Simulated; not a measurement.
**How the smearing shapes the phonons of Zn-Ti-Zn stack of (111) layers**

Wanted: frequencies of Zn-Ti-Zn stack of (111) layers solved wavevector by wavevector at several smearings. The first relaxation steps of the session are not shown, so no cell shown is the starting entry, unless a step says so.

Method: DFT PBEsol, scalar-relativistic, plane waves, PAW; PAW set soft_1.

## 1. The cell after earlier relaxation steps

The cell holds 3 atoms: 2 Zn and 1 Ti. Cell: a = 2.606 Å, b = 2.606 Å, c = 33.345 Å, α = 90.0°, β = 90.0°, γ = 120.0°. Vacuum lies along c.

## 2. Relaxing tightly for phonons

Phonons are second derivatives about the minimum, so the remaining forces must be small: the thresholds are tightened. Earlier relaxation steps are not shown.

Input file input.yaml:

```yaml
crystal:
  lattice:
    - [2.6059050371, 2.5739e-06, 0.0]
    - [-1.3029547476, 2.2567786751, 0.0]
    - [0.0, 0.0, 33.3453454395]
  atoms:
    - { symbol: Zn, position: [0.0, 0.0, 0.1627046761] }
    - { symbol: Ti, position: [0.3333333333, 0.6666666667, 0.2365048224] }
    - { symbol: Zn, position: [0.6666666667, 0.3333333333, 0.3103049686] }
  periodic: [true, true, false]
kpoints:
  mp_grid: { grid: [12, 12, 1] }
hamiltonian:
  xc: pbesol
  pseudopotentials: { kind: paw, paw: { folder: soft_1 }, xc_functional: pbe }
scf:
  occupations: { method: methfessel_paxton, width: 0.2 }
output:
  forces: true
  stress: true
  eigenvalues: true
  write_density: true
  write_potential: true
  elf: true
  volumetric_format: npy
relax:
  adjacent_minimum: "off"
  f_tol: 0.001
  max_steps: 60
  cell: { stress_2d_tol: 0.002 }
```

Started as:

```bash
> dft run input.yaml --threads 4 --pin off --max-ram 12288MiB --backend cpu --events-out ev --progress --plain --runs-dir out
```

Numbers of over 12 decimals in the logs are rounded to 6 here.

Output:

```text
[the first part of the log is left out]
  E_paw        = -4733.888527  (= ΣΔE_a)
  E_vpaw       = -1007.553592  (= ΣTr[D̂ρ^β])
  E_aug_tail   = -0.000588  (compensation charges beyond the density's cutoff)
  E_ewald      = 56346.090914
  E_core_change = 1.734096  (= ΣΔE_core)
  E_smearing   = 0.001899  (= −TS)
  E_closure    = -0.000000  (closes the sum)
  Σ components = -9034.823293   (vs F -9034.823293, Δ=0.00e0)
--- Forces (eV/Å), atoms counted from 1 ---
  atom   1  Zn     0.00000000    -0.00000000     0.00006312
  atom   2  Ti    -0.00000000    -0.00000000     0.00000000
  atom   3  Zn     0.00000000     0.00000000    -0.00006312
  max |Σ_I F_I| component: 1.16e-18 eV/Å
--- 2D stress c σ (N/m, compression-positive) ---
        0.000724       0.000000       0.000000
        0.000000       0.000724      -0.000000
        0.000000      -0.000000       0.000000
  P = ½ c Tr σ = 0.0007 N/m
--- Band table (eV; the first three rows and the last of 19) ---
  k-point 0: bands = ["-61.1859", "-37.5991", "-36.7896", "-36.7896", "-13.9020", "-13.6521", "-12.3126", "-12.2141", "-12.2141", "-12.2129", "-12.2129", "-11.7915", "-11.6703", "-11.6703", "-11.6672", "-11.6672", "-8.6723", "-6.2448", "-6.0836", "-3.7212", "-3.7212", "-1.3684"]
  k-point 1: bands = ["-61.1669", "-37.5829", "-36.8873", "-36.8108", "-13.7002", "-13.4754", "-12.2614", "-12.2422", "-12.2414", "-12.1614", "-12.1602", "-11.7886", "-11.7216", "-11.6949", "-11.6798", "-11.6769", "-8.4117", "-6.0856", "-5.8730", "-3.9295", "-3.5163", "-1.6095"]
  k-point 2: bands = ["-61.1147", "-37.5387", "-37.1501", "-36.8683", "-13.1790", "-13.0409", "-12.2852", "-12.2846", "-12.1558", "-12.0146", "-12.0135", "-11.9345", "-11.7730", "-11.7058", "-11.7028", "-11.5256", "-7.6948", "-5.7147", "-5.3374", "-4.3520", "-2.9303", "-1.9415"]
  k-point 18: bands = ["-60.8576", "-37.7557", "-37.7557", "-37.3239", "-12.2830", "-12.2413", "-12.2413", "-12.2345", "-12.1604", "-12.1604", "-12.1515", "-12.1491", "-11.8573", "-11.8573", "-5.5606", "-5.5606", "-5.1600", "-5.1600", "-4.1208", "-2.5278", "-1.7829", "-1.7829"]
--- Relaxed structure (4 steps of the walk, 4 accepted, 1 SCFs on fresh bases) ---
  F+E_penalty+E_count = -9034.82329257 eV   max|allowed force component| = 6.312e-5 eV/Å   (the final SCF, on the basis selected at the relaxed cell)
  cell:  # Å, volume = 195.7792 Å³
    - [2.603756, 2.5717700671238286e-6, 0]
    - [-1.301880, 2.254918, 0]
    - [0, 0, 33.3453454395]
  atoms:
    - { symbol: Zn, position: [0, 0, 0.162650] }
    - { symbol: Ti, position: [0.333333, 0.666667, 0.236505] }
    - { symbol: Zn, position: [0.666667, 0.333333, 0.310360] }
```

The job ended after 8.7 s (4 threads of Arm Neoverse V2, shared host; peak memory 0.62 GiB; 33 s of CPU time).

Little changed from the start: no atom moved by 0.005 Å and no cell edge by 0.1 %.

Numbers from this step:

* metallic on mesh: yes
* gap on the k-mesh: 0 eV

Valence density in the ca plane at fractional y = 0.333, with atoms of Zn within 0.2 Å of it. It is the smooth field of the valence electrons, not physical close to the nuclei.

Ten steps, logarithmic in the rise over the least value, from '0' (0 e/Å³) to '9' (30 e/Å³), each cell a mean:
```
00000000000001111101111111134421000000000000
00000000000000111000111111258731000000000000
00000000000000111000111111269841000000000000
00000000000000111000111111247631000000000000
00000000000001111101122111123310000000000000
00000000000001221111233210111110000000000000
00000000000001222111233210111100000000000000
00000000000001221111122110111110000000000000
```
Columns run along c (16.0 Å, from fractional 0.00 to 0.48 of the cell), rows up along a (2.6 Å). Atoms in or near the plane, at fractional coordinates: Zn at (0.31, 0.67).

ELF in the ca plane at fractional y = 0.333, with atoms of Zn within 0.2 Å of it. It is the smooth field of the valence electrons, not physical close to the nuclei.

Ten even steps from '0' (0.00) to '9' (0.50), each cell a mean:
```
00000000124565444564333356421134542100000000
00000000124677666677666786310023442100000000
00000000124678776678888996300013442100000000
00000000124677656676555686310023442100000000
00000000124564444564344346432234542100000000
00000000124553333553477325544456642100000000
00000000124543323453488424665667642100000000
00000000124554333553366335544445542100000000
```
Columns run along c (16.0 Å, from fractional 0.00 to 0.48 of the cell), rows up along a (2.6 Å). Atoms in or near the plane, at fractional coordinates: Zn at (0.31, 0.67).

Electrostatic potential energy in the ca plane at fractional y = 0.333, with atoms of Zn within 0.2 Å of it. With pseudopotentials it is smooth inside the atoms' cores, unlike the true potential.

Values in eV, 5 rows by 16 columns, each cell a mean:
```
  0   0   0   0  -3  -8  -4  -9  -9 -13 -41 -10  -1   0   0   0
  0   0   0   0  -2  -4  -3  -6  -6 -19 -44 -16  -1   0   0   0
  0   0   0   0  -3  -8  -4  -9  -9 -13 -40 -10  -1   0   0   0
  0   0   0   0  -4 -23  -7 -19 -19  -5 -11  -3   0   0   0   0
  0   0   0   0  -5 -23  -7 -19 -19  -5 -11  -3   0   0   0   0
```
Columns run along c (16.0 Å, from fractional 0.00 to 0.48 of the cell; values clipped at the 3rd and 97th percentile), rows up along a (2.6 Å). Atoms in or near the plane, at fractional coordinates: Zn at (0.31, 0.67).

## 3. Wavevectors along a line: Fermi–Dirac smearing of 0.1 eV

Each wavevector is solved by itself, so no interpolation smooths a dip of the branch.

Input file input.yaml:

```yaml
crystal:
  lattice:
    - [2.6037560877, 2.5718e-06, 0.0]
    - [-1.3018802711, 2.2549176313, 0.0]
    - [0.0, 0.0, 33.3453454395]
  atoms:
    - { symbol: Zn, position: [0.0, 0.0, 0.1626499521] }
    - { symbol: Ti, position: [0.3333333333, 0.6666666667, 0.2365048224] }
    - { symbol: Zn, position: [0.6666666667, 0.3333333333, 0.3103596926] }
  periodic: [true, true, false]
kpoints:
  mp_grid: { grid: [18, 18, 1] }
hamiltonian:
  xc: pbesol
  pseudopotentials: { kind: paw, paw: { folder: soft_1 }, xc_functional: pbe }
scf:
  occupations: { method: fermi_dirac, width: 0.1 }
output:
  eigenvalues: true
phonons:
  method: dfpt
  qpoints:
    - [0, 0, 0]
    - [0.166666667, 0.0, 0.0]
    - [0.333333333, 0.0, 0.0]
    - [0.5, 0.0, 0.0]
```

Output:

```text
Warning: crystal.symmetry: narrowed to the stabiliser of the run's FFT grids — unitary ops 12 → 6. A phonons.method: dfpt run fills in the rows of the dynamical matrix that it does not solve by its symmetry operations, which is exact only for operations that map its FFT grids onto themselves: filled in by any other, the frequencies could depend on the order in which like atoms are typed, or, by more than the grids' own error, on where the crystal sits among the grids' points. Excluded: 6 operations. The run can therefore solve more perturbations, solve them on more k-points, or both, and cost more. [rest of the remark cut]
The run solves and reports these wavevectors of phonons.qpoints, in the list's order, at another value: [0.166666667, 0.0, 0.0] as [0.166667, 0.0, 0.0], [0.333333333, 0.0, 0.0] as [0.333333, 0.0, 0.0].
[...]
Crystal: 3 atoms, lattice volume = 195.779 Å³
Basis set: ecut = 420 eV, 3921 PW (Γ), exchange–correlation on 36×36×450 points (8 copies of the dense FFT grid, shifted against one another)
Bands: 22, of which v1, the nominal top of the filled ones, is band 18 counted from 1 (17 counted from 0)
Symmetry: 12 space group operations
k-points: 37 of 324 (irreducible under 6 space group operations, time reversal used)
[...]
SCF iter   1: F=—  HF=-9039.021010 eV  |F-HF|=—  |Δ(HF+E_count)|=         —  Δρ=7.19e-2  dr2=5.74e1  ethr=3.10e-3  ⟨swp⟩=16.5  Hψ=8110  notcnv=0
[...]
SCF iter  13: F=-9034.864069 eV  HF=-9034.864069 eV  |F-HF|=1.15e-10  |Δ(HF+E_count)|=   2.70e-9  Δρ=7.90e-8  dr2=8.51e-12  ethr=1.00e-12  ⟨swp⟩=13.3  Hψ=8765  notcnv=0
SCF 1 converged in 13 iterations: F = -9034.864069 eV  dr2 = 8.51e-12
[...]
NSCF: frozen V_eff on 37 k-points
WARN: eigensolver did not converge in 18 slots of this pass, the one above among them; of largest residual over every band (k=34): 1 band(s) unlocked (lowest unlocked band 21, counted from 0; max residual 5.96e-3 eV among the unlocked bands, 5.96e-3 eV over every band); of lowest unlocked band (k=1): band 21
[...]
DFPT response loops at q = (0, 0, 0) (fractional): preconditioner auto → none (partly filled bands, converged f_vac=0.728); β = 0.50; Broyden in place of MSR1
[...]
SCF converged after 13 iterations
Free energy (F): -9034.864069 eV
[...]
Internal energy: -9034.776916 eV  (E = F + TS)
E sigma→0 (E₀):  -9034.820493 eV
Entropy (-TS):   -0.087154 eV (-29.051 meV/atom)
Fermi energy:    -5.032269 eV
[...]
--- Band table (eV; the first three rows and the last of 37) ---
  k-point 0: bands = [... 14 lower, -11.7163, -11.7163, -8.6752, -6.2729, -6.0944, -3.6971, -3.6971, -1.3624]
  k-point 1: bands = [... 14 lower, -11.7236, -11.7206, -8.5581, -6.1996, -5.9992, -3.7936, -3.6055, -1.4858]
  k-point 2: bands = [... 14 lower, -11.7330, -11.7120, -8.2180, -6.0004, -5.7292, -4.0456, -3.3362, -1.7359]
  k-point 36: bands = [... 14 lower, -5.5652, -5.5652, -5.1535, -5.1535, -4.1513, -2.5785, -1.8197, -1.8197]
--- Phonons (Γ-DFPT): 6 representative perturbations + reference (Σ response iterations 32) ---
  ASR residual: 6.090e-4 → 0.000e0 eV/Å²; symmetrization residual: 1.440e-5 eV/Å²
  The last average, over the group as it would stand without the narrowing to the FFT grids, took up to 1.574e-6 eV/Å² of the zone centre's force constants
  ASR residual per site (eV/Å²): 9.78e-5 6.09e-4 8.86e-5
  Γ frequencies (cm⁻¹): 0.00 0.00 0.00 50.11 50.11 98.34 98.34 100.18 175.79
  non-analytic LO–TO correction: not included (Born effective charges unavailable; polar crystals: no LO–TO splitting at Γ)
--- Phonons (arbitrary-q DFPT): 4 explicit q-points ---
  q = [0, 0, 0] (of the zone-centre solve; hermiticity 4.14e-6, symmetrization 1.81e-6, taken by the last average 3.95e-7): -0.00 -0.00 -0.00 50.11 50.11 98.34 98.34 100.18 175.79
  q = [0.166667, 0, 0] (6 solved perturbations in 1485 linear systems a pass and spin channel, the states on 324 of 324 k-point pairs; hermiticity 5.32e-6, symmetrization 9.71e-10, taken by the last average 1.13e-6): 34.00 49.26 76.95 84.25 96.72 113.55 117.36 162.03 173.06
[...]
sum rule: each row above includes the acoustic sum rule's correction from the zone centre's row sums; it moved no ω² by more than (1.86 cm⁻¹)²
```

Elapsed: 8.9 min, on 4 threads; peak memory 3.2 GiB.

Each wavevector solved by linear response. Table of frequency by |q| along the line; 7 of 9 lines:

```
|q| along the line (Å⁻¹)  mode 1 (cm⁻¹)  mode 2 (cm⁻¹)  mode 3 (cm⁻¹)  mode 4 (cm⁻¹)  mode 5 (cm⁻¹)  mode 6 (cm⁻¹)  mode 7 (cm⁻¹)
                   0.000              0              0              0           50.1           50.1           98.3           98.3
                   0.464             34           49.3           77.0           84.2           96.7            114            117
                   0.929           25.8           70.7           84.5            105            113            137            176
                   1.393           -115           75.9           90.3           92.7            110            127            165
```

## 4. Wavevectors along a line: Fermi–Dirac smearing of 0.25 eV

Each wavevector is solved by itself, so no interpolation smooths a dip of the branch.

Edit input.yaml of step 3 so:

```diff
@@ -16,3 +16,3 @@
 scf:
-  occupations: { method: fermi_dirac, width: 0.1 }
+  occupations: { method: fermi_dirac, width: 0.25 }
 output:
```

Wider smearing eases the sum over k-points of a metal but moves the result away from its zero-temperature value.

Output:

```text
[...]
band count auto-derived: 25 (N_el = 36.0; filled up to band 18; 22 by the electrons, moments and atoms)
[...]
Crystal: 3 atoms, lattice volume = 195.779 Å³
Basis set: ecut = 420 eV, 3921 PW (Γ), exchange–correlation on 36×36×450 points (8 copies of the dense FFT grid, shifted against one another)
Bands: 25, of which v1, the nominal top of the filled ones, is band 18 counted from 1 (17 counted from 0)
Symmetry: 12 space group operations
k-points: 37 of 324 (irreducible under 6 space group operations, time reversal used)
[...]
SCF iter   1: F=—  HF=-9039.275921 eV  |F-HF|=—  |Δ(HF+E_count)|=         —  Δρ=7.14e-2  dr2=5.62e1  ethr=3.10e-3  ⟨swp⟩=17.1  Hψ=9555  notcnv=0
[...]
SCF iter  13: F=-9035.079107 eV  HF=-9035.079107 eV  |F-HF|=4.22e-10  |Δ(HF+E_count)|=  6.48e-10  Δρ=4.06e-8  dr2=2.36e-12  ethr=1.00e-12  ⟨swp⟩=16.6  Hψ=8811  notcnv=0
SCF 1 converged in 13 iterations: F = -9035.079107 eV  dr2 = 2.36e-12
[...]
SCF converged after 13 iterations
Free energy (F): -9035.079107 eV
[...]
Internal energy: -9034.583018 eV  (E = F + TS)
E sigma→0 (E₀):  -9034.831062 eV
Entropy (-TS):   -0.496089 eV (-165.363 meV/atom)
Fermi energy:    -4.916698 eV
[...]
--- Band table (eV; the first three rows and the last of 37) ---
  k-point 0: bands = [... 14 lower, -11.6519, -11.6519, -8.6062, -6.2270, -6.0288, -3.5915, -3.5915, -1.2734 (-1.2734°), ... 3 higher]
  k-point 1: bands = [... 14 lower, -11.6592, -11.6562, -8.4887, -6.1531, -5.9334, -3.6882, -3.4999, -1.4009 (-1.4009°), ... 3 higher]
  k-point 2: bands = [... 14 lower, -11.6686, -11.6517, -8.1477, -5.9520, -5.6629, -3.9408, -3.2305, -1.6558, ... 3 higher]
  k-point 36: bands = [... 14 lower, -5.4815, -5.4815, -5.0608, -5.0608, -4.0788, -2.5175, -1.7532, -1.7532, ... 3 higher]
  ° read free of the cell's end (the report's vacuum.weakly_bound_levels)
[...]
ASR residual: 4.045e-3 → 0.000e0 eV/Å²; symmetrization residual: 2.279e-5 eV/Å²
[...]
ASR residual per site (eV/Å²): 1.01e-4 4.05e-3 9.98e-5
  Γ frequencies (cm⁻¹): 0.00 0.00 0.00 49.61 49.61 97.84 97.84 100.52 178.73
[...]
--- Phonons (arbitrary-q DFPT): 4 explicit q-points ---
[...]
```

The job ended after 9.1 min (4 threads; peak memory 3.5 GiB; 36 min of CPU time).

Each wavevector solved by linear response. The frequency by |q| along the line; 7 of 9 lines:

```
|q| along the line (Å⁻¹)  mode 1 (cm⁻¹)  mode 2 (cm⁻¹)  mode 3 (cm⁻¹)  mode 4 (cm⁻¹)  mode 5 (cm⁻¹)  mode 6 (cm⁻¹)  mode 7 (cm⁻¹)
                   0.000              0              0              0           49.6           49.6           97.8           97.8
                   0.464           32.2           45.1             76           83.9           98.7            113            114
                   0.929           37.5           82.9           89.3            113            115            139            178
                   1.393          -66.2           91.9            102            112            127            164            203
```

Against step 3 (now smearing width 0.25 eV), the free energy moves by -71.7 meV an atom.

## 5. Wavevectors along a line: Fermi–Dirac smearing of 0.04 eV

The smearing blurs the Fermi surface that screens the phonons; a Fermi–Dirac width is an electronic temperature.

Edit input.yaml of step 4 so:

```diff
@@ -16,3 +16,3 @@
 scf:
-  occupations: { method: fermi_dirac, width: 0.25 }
+  occupations: { method: fermi_dirac, width: 0.04 }
 output:
```

Narrower smearing comes nearer the zero-temperature value but asks more of the mesh.

Output:

```text
[...]
Crystal: 3 atoms, lattice volume = 195.779 Å³
Basis set: ecut = 420 eV, 3921 PW (Γ), exchange–correlation on 36×36×450 points (8 copies of the dense FFT grid, shifted against one another)
Bands: 22, of which v1, the nominal top of the filled ones, is band 18 counted from 1 (17 counted from 0)
Symmetry: 12 space group operations
k-points: 37 of 324 (irreducible under 6 space group operations, time reversal used)
[...]
SCF iter   1: F=—  HF=-9038.970698 eV  |F-HF|=—  |Δ(HF+E_count)|=         —  Δρ=7.20e-2  dr2=5.75e1  ethr=3.10e-3  ⟨swp⟩=18.2  Hψ=8435  notcnv=0
[...]
SCF iter  14: F=-9034.824394 eV  HF=-9034.824394 eV  |F-HF|=1.89e-9  |Δ(HF+E_count)|=  8.28e-10  Δρ=6.91e-8  dr2=8.15e-12  ethr=1.00e-12  ⟨swp⟩=13.1  Hψ=8147  notcnv=0
SCF 1 converged in 14 iterations: F = -9034.824394 eV  dr2 = 8.15e-12
[...]
SCF converged after 14 iterations
Free energy (F): -9034.824394 eV
[...]
Internal energy: -9034.806176 eV  (E = F + TS)
E sigma→0 (E₀):  -9034.815285 eV
Entropy (-TS):   -0.018218 eV (-6.073 meV/atom)
Fermi energy:    -5.063063 eV
[...]
--- Band table (eV; the first three rows and the last of 37) ---
  k-point 0: bands = [... 14 lower, -11.7399, -11.7399, -8.7004, -6.2907, -6.1165, -3.7350, -3.7350, -1.3903]
  k-point 1: bands = [... 14 lower, -11.7473, -11.7443, -8.5834, -6.2175, -6.0214, -3.8314, -3.6434, -1.5126]
  k-point 2: bands = [... 14 lower, -11.7567, -11.7344, -8.2436, -6.0188, -5.7514, -4.0833, -3.3742, -1.7616]
  k-point 36: bands = [... 14 lower, -5.5941, -5.5941, -5.1872, -5.1872, -4.1762, -2.6017, -1.8452, -1.8452]
[...]
ASR residual: 2.368e-4 → 0.000e0 eV/Å²; symmetrization residual: 1.500e-5 eV/Å²
[...]
ASR residual per site (eV/Å²): 7.42e-6 2.37e-4 1.30e-5
  Γ frequencies (cm⁻¹): 0.00 0.00 0.00 48.55 48.55 98.04 98.04 99.47 176.73
[...]
--- Phonons (arbitrary-q DFPT): 4 explicit q-points ---
[...]
```

The job ended after 8.4 min (4 threads; peak memory 3.3 GiB; 33 min of CPU time).

(Part 1 of 2 ends here.)

[Logs are printed without paths, hosts, clocks, repeated set-up lines and the standing remarks that a program may print on its own settings, such as how far it seeks lower states.]

[Hosts, paths, dates, database ids (printed as entryN), source tags and the programs' standing remarks are cut or masked in the printed files.]
